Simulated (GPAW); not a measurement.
## Parallel or opposed? Co layers across Ru(0001)

How does the coupling of two Co films through Ru change with the thickness of the spacer?

Main program and level: GPAW 26.7.0; PBE; plane waves with GPAW's PAW setups, scalar-relativistic.

**1. The structure**

The cell holds 9 atoms: 8 Co and 1 Ru. Cell: a = 2.706 Å, b = 2.706 Å, c = 26.397 Å, α = 90.0°, β = 90.0°, γ = 120.0°. Model film: ideal sites on the in-plane mesh of the substrate or spacer, layer spacings from atomic volumes, unrelaxed, 12 Å of vacuum. Vacuum lies along c.

This is the thinnest of the films shown.

**2. The first case, n = 1**

This run shows input and output; the others differ in the layers and in the signs of the starting moments.

order1.py

```python
import json
import numpy as np
from ase import Atoms
from ase.parallel import paropen, parprint
from gpaw import GPAW

atoms = Atoms(['Co', 'Co', 'Co', 'Co', 'Ru', 'Co', 'Co', 'Co', 'Co'],
    cell=[[2.706, 0.0, 0.0],
         [-1.353, 2.343465, 0.0],
         [0.0, 0.0, 26.397416]],
    scaled_positions=[[0.0, 0.0, 0.227295],
         [0.333333, 0.666667, 0.293604],
         [0.0, 0.0, 0.359914],
         [0.333333, 0.666667, 0.426223],
         [0.0, 0.0, 0.5],
         [0.333333, 0.666667, 0.573777],
         [0.0, 0.0, 0.640086],
         [0.333333, 0.666667, 0.706396],
         [0.0, 0.0, 0.772705]],
    pbc=True,
    magmoms=[1.8, 1.8, 1.8, 1.8, 0.0, 1.8, 1.8, 1.8, 1.8])
atoms.calc = GPAW(mode={'name': 'pw', 'ecut': 450},
    xc='PBE',
    kpts={'size': (20, 20, 1), 'gamma': True},
    occupations={'name': 'fermi-dirac', 'width': 0.05},
    convergence={'density': 1e-05, 'energy': 1e-05},
    maxiter=200,
    mixer={'name': 'pulay', 'beta': 0.03, 'nmaxold': 8, 'weight': 100},
    symmetry={'tolerance': 1e-4},
    txt='order1.txt')
e = atoms.get_potential_energy(force_consistent=True)
res = {'free_energy': e, 'energy_sigma0': atoms.get_potential_energy(), 'fermi_energy': atoms.calc.get_fermi_level()}
res['moments'] = atoms.get_magnetic_moments().tolist()
res['total'] = atoms.get_magnetic_moment()
parprint('site moments (muB):', np.round(res['moments'], 3))
parprint(f"total moment: {res['total']:.3f} muB")
parprint(f'free energy: {e:.6f} eV')
atoms.calc.write('order1.gpw')
with paropen('results.json', 'w') as f:
    json.dump(res, f)
```

On the command line:

```console
$ OMP_NUM_THREADS=1 mpirun -n 4 gpaw python order1.py > order1.log
```

Numbers of over 12 decimals in the logs are rounded to 6 here.

The program printed:

```text
site moments (muB): [ 1.831  1.734  1.628  1.259 -0.043  1.259  1.628  1.734  1.831]
total moment: 12.512 muB
free energy: -70.562961 eV

--- order1.txt ---
Input parameters:
  mode=PW(ecut=450),
  convergence={'density': 1e-05, 'energy': 1e-05},
  kpts=MonkhorstPack(size=(20, 20, 1), gamma=True),
  maxiter=200,
  mixer=Pulay(name='pulay', nmaxold=8, beta=0.03, weight=100, sigma=0.015, g_ss=None),
  occupations=Occupations(name='fermi-dirac', width=0.05),
  symmetry=Symmetry(tolerance=0.0001),
  xc=XC(name='PBE')

Diagonalizing LCAO Hamiltonian
Converting LCAO to pw mode

       Co

        Co

       Co
        Co

       Ru

        Co

       Co
        Co

       Co

Atoms  # Å, Bohr magnetons
|   | symbol |         x |        y |         z |    initial magnetic moments |
|---|--------|-----------|----------|-----------|-----------------------------|
| 0 |     Co |  0.000000 | 0.000000 |  6.000001 | ( 0.0000,  0.0000,  1.8000) |
| 1 |     Co | -0.000001 | 1.562311 |  7.750387 | ( 0.0000,  0.0000,  1.8000) |
| 2 |     Co |  0.000000 | 0.000000 |  9.500800 | ( 0.0000,  0.0000,  1.8000) |
| 3 |     Co | -0.000001 | 1.562311 | 11.251186 | ( 0.0000,  0.0000,  1.8000) |
| 4 |     Ru |  0.000000 | 0.000000 | 13.198708 | ( 0.0000,  0.0000,  0.0000) |
| 5 |     Co | -0.000001 | 1.562311 | 15.146230 | ( 0.0000,  0.0000,  1.8000) |
| 6 |     Co |  0.000000 | 0.000000 | 16.896616 | ( 0.0000,  0.0000,  1.8000) |
| 7 |     Co | -0.000001 | 1.562311 | 18.647029 | ( 0.0000,  0.0000,  1.8000) |
| 8 |     Co |  0.000000 | 0.000000 | 20.397415 | ( 0.0000,  0.0000,  1.8000) |

Number of symmetries: 12

BZ-sampling:
  Number of BZ points: 400
  Number of IBZ points: 44

  Monkhorst-Pack size: [20, 20, 1]
  Monkhorst-Pack shift: [0.025, 0.025, 0.0]

Plane wave coefficients: 3665
Cutoff: 450.000000 eV

Spin-components: 2 (collinear spins)
Bands:           66
Projectors:      54
Spin-degeneracy: 1
Datatype:        complex128

Parallelization:
  kpt:    4
  domain: 1
  band:   1

Density:
  Valence electrons: 88.0
  Components: 2
  Grid points: [ 14  14 135]
  Charge: 0.0  # |e|

Potential:
  Grid points: [ 14  14 135]

[... setups left out ...]
Reference energy: -426466.804229  # eV

convergence criteria:
- Maximum integral of absolute [dens]ity change: 1e-05 electrons / valence electron
- Maximum [total energy] change in last 3 cyles: 1e-05 eV / valence electron
- Maximum integral of absolute [eigenst]ate change: 4e-08 eV^2 / valence electron
maximum number of iterations: 200

SCF iterations
|iter     |      energy | eigst |  dens |  magmom |
|---------|-------------|-------|-------|---------|
|iter:   1|       0s |  -76.432336 | +0.37 |       | +14.4224|
|iter:   2|      11s |  -75.882404 | -0.84 | -0.85 | +14.3120|
|iter:   3|      21s |  -73.809172 | -1.40 | -0.72 | +14.3095|
|iter:   4|      32s |  -71.485151 | -2.11 | -0.82 | +14.2476|
|iter:   5|      42s |  -70.864885 | -2.13 | -1.07 | +14.1238|
|iter:   6|      53s |  -70.475427 | -2.01 | -1.16 | +13.9558|
|iter:   7|      63s |  -70.296054 | -1.94 | -1.26 | +13.7500|
|iter:   8|      74s |  -70.304301 | -3.03 | -1.38 | +13.7727|
|iter:   9|      84s |  -70.317014 | -2.31 | -1.36 | +13.4672|
|iter:  10|      95s |  -70.349199 | -2.89 | -1.50 | +13.3373|
[... 37 iterations left out ...]
|iter:  48|     446s |  -70.514119c| -7.94c| -4.45 | +12.5140|
|iter:  49|     451s |  -70.514120c| -8.40c| -4.61 | +12.5139|
|iter:  50|     456s |  -70.514120c| -9.02c| -4.65 | +12.5138|
|iter:  51|     461s |  -70.514120c| -8.96c| -4.67 | +12.5134|
|iter:  52|     466s |  -70.514120c| -9.12c| -4.76 | +12.5133|
|iter:  53|     471s |  -70.514120c| -9.22c| -4.79 | +12.5130|
|iter:  54|     476s |  -70.514120c| -9.25c| -4.84 | +12.5126|
|iter:  55|     481s |  -70.514120c| -9.30c| -4.88 | +12.5124|
|iter:  56|     486s |  -70.514120c| -9.05c| -4.93 | +12.5120|
|iter:  57|     491s |  -70.514120c| -9.46c| -5.08c| +12.5119|

Converged in 57 steps
Energy contributions relative to reference atoms: (reference = -426466.804229)

Energy contributions:
  Kinetic:          70.162831
  Coulomb:         -61.129832
  Zero:              1.829106
  External:          0.000000
  Xc:              -81.327385
  Entropy:          -0.097681
  Spinorbit:         0.000000
  ----------------------------
  Free energy:     -70.562961
  Extrapolated:    -70.514120

dipole moment: (-27.272287, -28.860004, -0.000111)  # |e|*Ang

Total magnetic moment: (0.000000, 0.000000, 12.511948)

Local magnetic moments
|        x |        y |         z |
|----------|----------|-----------|
| 0.000000 | 0.000000 |  1.831251 |  # Co   0
| 0.000000 | 0.000000 |  1.734294 |  # Co   1
| 0.000000 | 0.000000 |  1.627623 |  # Co   2
| 0.000000 | 0.000000 |  1.258759 |  # Co   3
| 0.000000 | 0.000000 | -0.043108 |  # Ru   4
| 0.000000 | 0.000000 |  1.258759 |  # Co   5
| 0.000000 | 0.000000 |  1.627623 |  # Co   6
| 0.000000 | 0.000000 |  1.734294 |  # Co   7
| 0.000000 | 0.000000 |  1.831251 |  # Co   8

Fermi level: 4.935
Eigenvalues  # (at kpt = [-0.000, -0.000, 0.000])
| band index |      eig [eV] | occ [0-1] |      eig [eV] | occ [0-1] |
|------------|---------------|-----------|---------------|-----------|
|          0 |       -68.040 |     1.000 |       -68.054 |     1.000 |
|        ... |               |           |               |           |
|         40 |         3.114 |     1.000 |         4.963 |     0.367 |
|         41 |         3.436 |     1.000 |         4.977 |     0.305 |
|         42 |         3.436 |     1.000 |         5.044 |     0.102 |
|         43 |         3.727 |     1.000 |         5.044 |     0.102 |
[...]
|         52 |         4.447 |     1.000 |         5.882 |     0.000 |
|         53 |         4.447 |     1.000 |         5.968 |     0.000 |
|         54 |         4.900 |     0.670 |         5.968 |     0.000 |
|        ... |               |           |               |           |
|         65 |        17.172 |     0.000 |        17.686 |     0.000 |

No gap
No difference between direct/indirect transitions
```

Elapsed: 8.5 min, on 4 MPI ranks of Arm Neoverse V1, shared host; peak memory 1.3 GiB.

Spin moment in the augmentation sphere by atom:

| atom | spin moment in the augmentation sphere (μB) |
| --- | --- |
| Co1 | 1.83 |
| Co2 | 1.73 |
| Co3 | 1.63 |
| Co4 | 1.26 |
| Ru5 | -0.04 |
| Co6 | 1.26 |
| Co7 | 1.63 |
| Co8 | 1.73 |
| Co9 | 1.83 |

**3. The series**

Both alignments use one cell and one 20×20×1 mesh; energies are free energies at a smearing of 0.05 eV. With an energy per area of −J m1·m2 for the films' unit vectors, J = (E_opposed − E_parallel) / 2A; A = 6.341 Å², and 1 meV/Å² is 16.022 mJ/m².

| n | parallel (eV) | opposed (eV) | opposed less parallel (meV) | J (mJ/m²) | Co moment at the interface, parallel (μB) | largest Ru moment, parallel (μB) |
| --- | --- | --- | --- | --- | --- | --- |
| 1 | -70.5630 | -70.6015 | -38.57 | -48.72 | 1.26 | -0.04 |
| 2 | -80.0139 | -79.9976 | +16.34 | +20.64 | 1.35 | -0.07 |
| 3 | -89.4362 | -89.4280 | +8.24 | +10.41 | 1.41 | -0.09 |
| 4 | -98.8571 | -98.8732 | -16.09 | -20.33 | 1.35 | -0.03 |
| 5 | -108.2967 | -108.2986 | -1.86 | -2.35 | 1.34 | -0.05 |
| 6 | -117.7410 | -117.7327 | +8.37 | +10.57 | 1.37 | -0.06 |

```
n = 4: J = -16.09 meV / (2 × 6.341 Å²) × 16.022 = -20.33 mJ/m²
```

**4. Results**

| Property | Result |
| --- | --- |
| strongest coupling | -48.72 mJ/m² at n = 1 |
| opposed alignment lower by over 1 meV at | n = 1, 4, 5 |
| changes of sign among values over 1 meV | 3 |

**Reading.** The films prefer opposed alignment at n = 1, 4 and 5; the coupling is strongest at n = 1 and changes sign 3 times over the thicknesses shown. Differences under about 1 meV are not resolved: mesh and smearing were not tested, and they matter more as the spacer grows. Ideal, flat, unrelaxed interfaces usually couple far more strongly than grown samples. Spin–orbit coupling and non-collinear alignments are left out. In this two-layer stacking the registry of the two films alternates with odd and even n, which can add an alternation of its own.

[Logs and program files are shortened in this print: banners, set-up blocks, solver, clock and traceback lines can be left out without a mark of their own.]

[Logs are printed without paths, hosts, clocks, repeated set-up lines and the standing remarks that a program may print on its own settings, such as how far it seeks lower states.]

[Hosts, paths, dates, database ids (printed as entryN), source tags and the programs' standing remarks are cut or masked in the printed files.]

[Where a cell is said to come from a database of computed structures, the database is the Materials Project.]
